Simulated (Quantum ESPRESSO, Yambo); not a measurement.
# ZrSeS (1T monolayer (Janus)): G0W0 with Yambo, start to end, part 3 of 3

Aim: the G0W0 gap of ZrSeS (1T monolayer (Janus)) on PBE with spin-orbit coupling, step by step.

Quantum ESPRESSO 7.5 and Yambo 5.3.0; PBE and many-body steps on it, plane waves. Known limits of the many-body steps: not at the basis limit.

So far. Step 3 (Bands along the symmetry lines): The gap is 0.643 eV, −0.018 eV from the run before at this level. Step 4 (Empty states on the mesh, 6×6×1 mesh, 168 bands): On this mesh the gap is 0.643 eV.

## 6. Screening and self-energy, 6×6×1 mesh, 168 bands, screening to 74.8 eV

Now the one-shot GW correction: screening in the RPA, then the self-energy of the levels asked for.

This step: G0W0 on PBE with spin-orbit coupling, plane waves, norm-conserving pseudopotentials.

The input, gw3.in:

```
HF_and_locXC
gw0
dyson
ppa
em1d
rim_cut
rim_w
RandQpts= 3000000
RandGvec= 100 RL
CUTGeo= "slab z"
RandGvecW= 9 RL
EXXRLvcs= 104 Ry
VXCRLvcs= 416 Ry
Chimod= "HARTREE"
% BndsRnXp
 1 | 168 |
%
NGsBlkXp= 5.5 Ry
% LongDrXp
 1 | 1 | 0 |
%
% GbndRnge
 1 | 168 |
%
DysSolver= "n"
ExtendOut
PPAPntXp= 27.21138 eV
% QPkrange
 1 | 1 | 39 | 46 |
 4 | 4 | 39 | 46 |
%
```

Run with:

```bash
$ OMP_NUM_THREADS=1 mpirun -n 4 yambo -F gw3.in -J gw3 -C gw3 > gw3.log
```

Log:

```text
 Yambo, version 5.3.0

 [02] CORE Variables Setup
 =========================

  [... cell, symmetries and grids as in the set-up ...]

  [02.05] Energies & Occupations
  ==============================

  [X] === General ===
  [X] Electronic Temperature                        :  0.000000  0.000000 [eV K]
  [X] Bosonic    Temperature                        :  0.000000  0.000000 [eV K]
  [X] Finite Temperature mode                       : no
  [X] El. density                                   :  0.21578E+24 [cm-3]
  [X] Fermi Level                                   : -0.416703 [eV]

  [X] === Gaps and Widths ===
  [X] Conduction Band Min                           :  0.643470 [eV]
  [X] Valence Band Max                              :  0.000000 [eV]
  [X] Filled Bands                                  :   42
  [X] Empty Bands                                   :   43  168
  [X] Direct Gap                                    :  1.148626 [eV]
  [X] Direct Gap localized at k                     :  1
  [X] Indirect Gap                                  :  0.643470 [eV]
  [X] Indirect Gap between kpts                     :   1   4
  [X] Last valence band width                       :  1.934066 [eV]
  [X] 1st conduction band width                     :  1.203352 [eV]

 [03] Transferred momenta grid and indexing
 ==========================================

 IBZ Q-points                                      :   7
 BZ  Q-points                                      :   36

 K/Q-points units:
 rlu = crystal or reduced units; cc = cartesian coordinates; iku = interal k-units

 Q [1]          [rlu]:  0.000000  0.000000  0.000000
 Q [2]          [rlu]: -0.90732E-17  0.16667       0.0000
 Q [3]          [rlu]: -0.18146E-16  0.33333       0.0000
 Q [4]          [rlu]:  0.27220E-16 -0.50000       0.0000
 Q [5]          [rlu]:  0.166667  0.166667  0.000000
 Q [6]          [rlu]:  0.166667  0.333333  0.000000
 Q [7]          [rlu]:  0.333333  0.333333  0.000000

 [04] Coloumb potential Random Integration (RIM)
 ===============================================

 Performing RIM of v_slab

  [04.01] RIM initialization
  ==========================

  * Diagonal components only detected *

  8 x (sBL volume)        :  0.041965 [a.u.]
  sBZ random points       :  3000000
  Points outside the sBZ  :  24001124
  RL volume               :  0.188844 [a.u.]
  Integrated volume       :  0.188835 [a.u.]

  [04.02] RIM integrals
  =====================

  Gamma point sphere radius             :  0.040088 [a.u.]
  Points outside the sphere             :  2398760
  [Int_sBZ(q=0) 1/q^2]*(Vol_sBZ)^(-1/3) =:  7.546338
                                 should be <:  7.795600

  Summary of Coulomb integrals for non-metallic bands |Q|[au] RIM/Bare

  Q [1] 0.100000E-4 0.968025 * Q [2] 0.170728 1.024959
  Q [5] 0.295709 1.031685 * Q [3] 0.341456 1.027770
  Q [6] 0.451703 1.018638 * Q [4] 0.512183 1.015183
  Q [7] 0.591418 1.011376
  Non-periodic chartesian directions : none
  Optical renormalization            :  30.23562 [au]
  Polarizability dimension           : length

 [05] Coloumb potential CutOffslab
 =================================

 Cut directionsZ
 Slab Cutoff:Z
 Symmetry test passed : yes

 [06] Dipoles
 ============

  [06.01] Setup: observables and procedures
  =========================================

  [WARNING] [x,Vnl] slows the Dipoles computation. To neglect it rename the ns.kb_pp file

 [07] Dynamic Dielectric Matrix (PPA)
 ====================================

 [WR./gw3//ndb.pp]---------------------------------------------------------------
  Brillouin Zone Q/K grids (IBZ/BZ)                :    7   36    7   36
  RL vectors                                       :  27631 [WF]
  Coulomb cutoff potential                         : slab z
  Electronic Temperature                           :  0.000000 [K]
  Bosonic    Temperature                           :  0.000000 [K]
  PPA    diel. fun.  energies                      : Perdew, Burke & Ernzerhof(X)+Perdew, Burke & Ernzerhof(C)
  wavefunctions                                    : Perdew, Burke & Ernzerhof(X)+Perdew, Burke & Ernzerhof(C)
  Global Gauge                                     : length
  X matrix size                                    :   331
  X band range                                     :    1  168
  X e/h energy range                               : -1.000000 -1.000000 [eV]
  X Time ordering                                  : R
  X Hxc Kernel                                     : HARTREE
  X Drude frequency                                :  0.000000  0.000000
  X poles                                          :  100.0000 [o/o]
  RL vectors in the sum                            :  27631
  [r,Vnl] included                                 : yes
  Field direction                                  :  0.707107E-5  0.707107E-5   0.00000
  BZ energy Double Grid                            : no
  BZ energy DbGd points                            : 0
  BZ Q point size factor                           : -1.000000
  X Optical Averaged directions                    : none

 [08] Local Exchange-Correlation + Non-Local Fock
 ================================================

 [VXC] Plane waves :  188069
 [EXS] Plane waves :  23619

 QP @ state[ 1 ] K range:  1  1
 QP @ state[ 1 ] b range:   39   46
 QP @ state[ 2 ] K range:   4   4
 QP @ state[ 2 ] b range:   39   46

 [xc] Functional : Perdew, Burke & Ernzerhof(X)+Perdew, Burke & Ernzerhof(C)
 [xc] LIBXC used to calculate xc functional
  PP Number of Atomic Species                      :  3
  NLCC RL compoments                               :  188069
  PP Number of Atomic Species                      :  3
  NLCC RL compoments                               :  188069

 [xc] E_xc :  -33.41966 [Ha]
      E_xc :  -66.83931 [Ry]

  Local XC kind (lXC) : Perdew, Burke & Ernzerhof(X)+Perdew, Burke & Ernzerhof(C)
  Non-Local XC kind (nlXC) : Hartree-Fock

  Corrections @ K [1] :  [eV]
 <39|nlXC|39> = -16.23403 -0.29825E-17 <39|lXC|39> = -14.27506  0.29503E-16
 <40|nlXC|40> = -16.23404  0.47527E-17 <40|lXC|40> = -14.27505  0.47204E-16
 <41|nlXC|41> = -16.04808  0.23435E-17 <41|lXC|41> = -14.26150 -0.10234E-16
 <42|nlXC|42> = -16.04807 -0.12874E-17 <42|lXC|42> = -14.26148 -0.28004E-17
 <43|nlXC|43> = -8.693064  0.14901E-17 <43|lXC|43> = -13.95106 -0.40566E-17
 <44|nlXC|44> = -8.693070  0.49845E-18 <44|lXC|44> = -13.95107  0.62693E-17
 <45|nlXC|45> = -8.629306 -0.22917E-17 <45|lXC|45> = -13.96634 -0.73757E-18
 <46|nlXC|46> = -8.629285  0.25696E-17 <46|lXC|46> = -13.96631 -0.11801E-16

  Corrections @ K [4] :  [eV]
 <39|nlXC|39> = -16.03624 -0.42771E-17 <39|lXC|39> = -13.17251  0.94408E-16
 <40|nlXC|40> = -16.03624  0.46244E-17 <40|lXC|40> = -13.17251 -0.47204E-16
 <41|nlXC|41> = -16.18737 -0.42423E-18 <41|lXC|41> = -13.72490  0.35403E-16
 <42|nlXC|42> = -16.18738 -0.28753E-17 <42|lXC|42> = -13.72491 -0.88508E-16
 <43|nlXC|43> = -8.493914 -0.50499E-18 <43|lXC|43> = -13.00873 -0.23602E-15
 <44|nlXC|44> = -8.493912  0.30429E-17 <44|lXC|44> = -13.00873  0.50154E-16
 <45|nlXC|45> = -8.660892 -0.14723E-17 <45|lXC|45> = -15.21603  0.94408E-16
 <46|nlXC|46> = -8.660893 -0.10686E-17 <46|lXC|46> = -15.21603  0.23602E-16

 [09] Dyson equation: Newton solver
 ==================================

  [09.01] RIM-W interpolation
  ===========================

  [WARNING] RIM-W works only for 2D semiconductors with slab cutoff
  Found compatible q grid: 2D
  q_min[ 1 ]:  0.16667      0.57754E-11   0.0000     [rlu]
   0.166667  0.083333  0.000000 [iku]
  q_min[ 2 ]:  0.90732E-17  0.16667       0.0000     [rlu]
  -0.10270E-10  0.16667       0.0000     [iku]
  G-vectors :   9
  G-vectors loaded:   63
  Number of interpolated frequencies:  2

  Evaluating coefficients q = 0
  Evaluating coefficients q = 0

  [09.02] RIM-W integrals
  =======================

  8 x (sBL volume)        :  0.041965 [a.u.]
  sBZ random points       :  3000000
  Points outside the sBZ  :  24001124
  RL volume               :  0.188844 [a.u.]
  Integrated volume       :  0.188835 [a.u.]

  [09.03] RIM integrals
  =====================

  Comparison between head Wc = W - v averages: < Wc > [au] RIM-W/RIM

   < -Wc [Q = 1] > 0.374606E-1 0.622911E-4 * < -Wc [Q = 2] > 0.004992 0.004812
   < -Wc [Q = 3] > 0.902346E-3 0.884276E-3 * < -Wc [Q = 4] > 0.308566E-3 0.305399E-3
   < -Wc [Q = 5] > 0.001313 0.001281 * < -Wc [Q = 6] > 0.433717E-3 0.428717E-3
   < -Wc [Q = 7] > 0.208148E-3 0.206725E-3

  Comparison between head Wc = W - v averages: < Wc > [au] RIM-W/RIM

   < -Wc [G = 1,G`=0] > 0.374606E-1 0.622911E-4 * < -Wc [G = 2,G`=0] >-0.002105 0.000000
   < -Wc [G = 3,G`=0] >-0.002105 0.000000 * < -Wc [G = 4,G`=0] > 0.317579E-4  0.00000
   < -Wc [G = 5,G`=0] > 0.317764E-4  0.00000 * < -Wc [G = 6,G`=0] > 0.127334E-3  0.00000
   < -Wc [G = 7,G`=0] > 0.127302E-3  0.00000 * < -Wc [G = 8,G`=0] >-0.308493E-4  0.00000
   < -Wc [G = 9,G`=0] >-0.308436E-4  0.00000

 [10] G0W0 (W PPA)
 =================

 [  GW  ] Bands range     :    1  168
 [GW/PPA] G damping       :  0.100000 [eV]

 QP @ state[ 1 ] K range:  1  1
 QP @ state[ 1 ] b range:   39   46
 QP @ state[ 2 ] K range:   4   4
 QP @ state[ 2 ] b range:   39   46

  Sc/G bands                                       :    1  168
  Sc/G damping                                     :  0.100000 ev
  Sc bands terminator                              : no
  Sx RL components                                 :  23619

  QP @ state[ 1 ] K range                          :  1  1
  QP @ state[ 1 ] b range                          :   39   46
  QP @ state[ 2 ] K range                          :   4   4
  QP @ state[ 2 ] b range                          :   39   46
  GF energies kind                                 : Perdew, Burke & Ernzerhof(X)+Perdew, Burke & Ernzerhof(C)
  GF WF`s kind                                     : Perdew, Burke & Ernzerhof(X)+Perdew, Burke & Ernzerhof(C)
  Xs energies kind                                 : Perdew, Burke & Ernzerhof(X)+Perdew, Burke & Ernzerhof(C)
  Xs WF`s kind                                     : Perdew, Burke & Ernzerhof(X)+Perdew, Burke & Ernzerhof(C)

 [14] Game Over & Game summary
```

Numbers from this step:

```
G0W0 gap on the points computed              : 1.766 eV
starting gap on the mesh                     : 0.6435 eV
k of the valence top                         : 0, 0, 0
k of the conduction bottom                   : 0, -0.5, 0
least direct G0W0 gap on the computed points : 2.463 eV
Z at the valence top                         : 0.7407
Z at the conduction bottom                   : 0.7385
```

The gap on the mesh goes from 0.64 eV to 1.77 eV, a correction of +1.12 eV.

Limits: finite bands, cutoff and mesh. v1 is the top filled band, c1 the lowest empty one. The levels before and after the correction (eV, zero at the valence-band top of each column):

```tsv
	conduction bottom	valence top
Kohn-Sham	0.64	0.00
G0W0	1.77	0.00
```

```tsv
	level	energy (eV)
Kohn-Sham	Γ v3	-0.214
Kohn-Sham	Γ v2-v1	0.000
Kohn-Sham	Γ c1-c2	1.149
Kohn-Sham	Γ c3	1.154
Kohn-Sham	(0 -0.5 0) v3	-1.559
Kohn-Sham	(0 -0.5 0) v2-v1	-1.100
Kohn-Sham	(0 -0.5 0) c1-c2	0.643
Kohn-Sham	(0 -0.5 0) c3	2.697
G0W0	Γ v3	-0.230
G0W0	Γ v2-v1	0.000
G0W0	Γ c1-c2	2.463
G0W0	Γ c3	2.475
G0W0	(0 -0.5 0) v3	-1.821
G0W0	(0 -0.5 0) v2-v1	-1.247
G0W0	(0 -0.5 0) c1-c2	1.766
G0W0	(0 -0.5 0) c3	4.244
```

## 7. Where the time went

Times are wall times on the hardware named with each run, good to a factor of about two.

```tsv
step	time	memory (GiB)
ground state	3.8 min	2.3
bands along the symmetry lines	2.1 min	1.5
empty states on the mesh	3.7 min	3.1
```

## 8. Outcome

| Quantity | Value |
| --- | --- |
| PBE gap | 0.64 eV, indirect |
| G0W0 gap on the mesh | 1.77 eV |
| GW settings | 6×6×1 mesh, 168 bands, screening to 74.8 eV, Godby-Needs plasmon pole |
| known limits | not at the basis limit |

G0W0 moves the gap on the mesh from 0.64 eV to 1.77 eV (+1.12 eV), with Z of 0.74 and 0.74 at the edges. Only 2 of the mesh's irreducible points were corrected, so a valley elsewhere could overtake. The dearest step here is «screening and self-energy». Bands and cutoff are finite, so the gap is not at the basis limit. The miss can reach some tenths of an eV and take either sign; the mesh is an error of its own. In the G0W0 run levels were corrected at 2 k points alone, so a gap called «on the mesh» is the least over those, and an edge elsewhere would be missed.

[Paths, hosts, dates, memory and timing lines, banners, echoed tables and standing remarks are left out of the program output.]

[Logs are printed without paths, hosts, clocks, repeated set-up lines and the standing remarks that a program may print on its own settings, such as how far it seeks lower states.]

[Runs of the session that timed out or met a known fault of the program may be left out.]

[Hosts, paths, dates, database ids (printed as entryN), source tags and the programs' standing remarks are cut or masked in the printed files.]
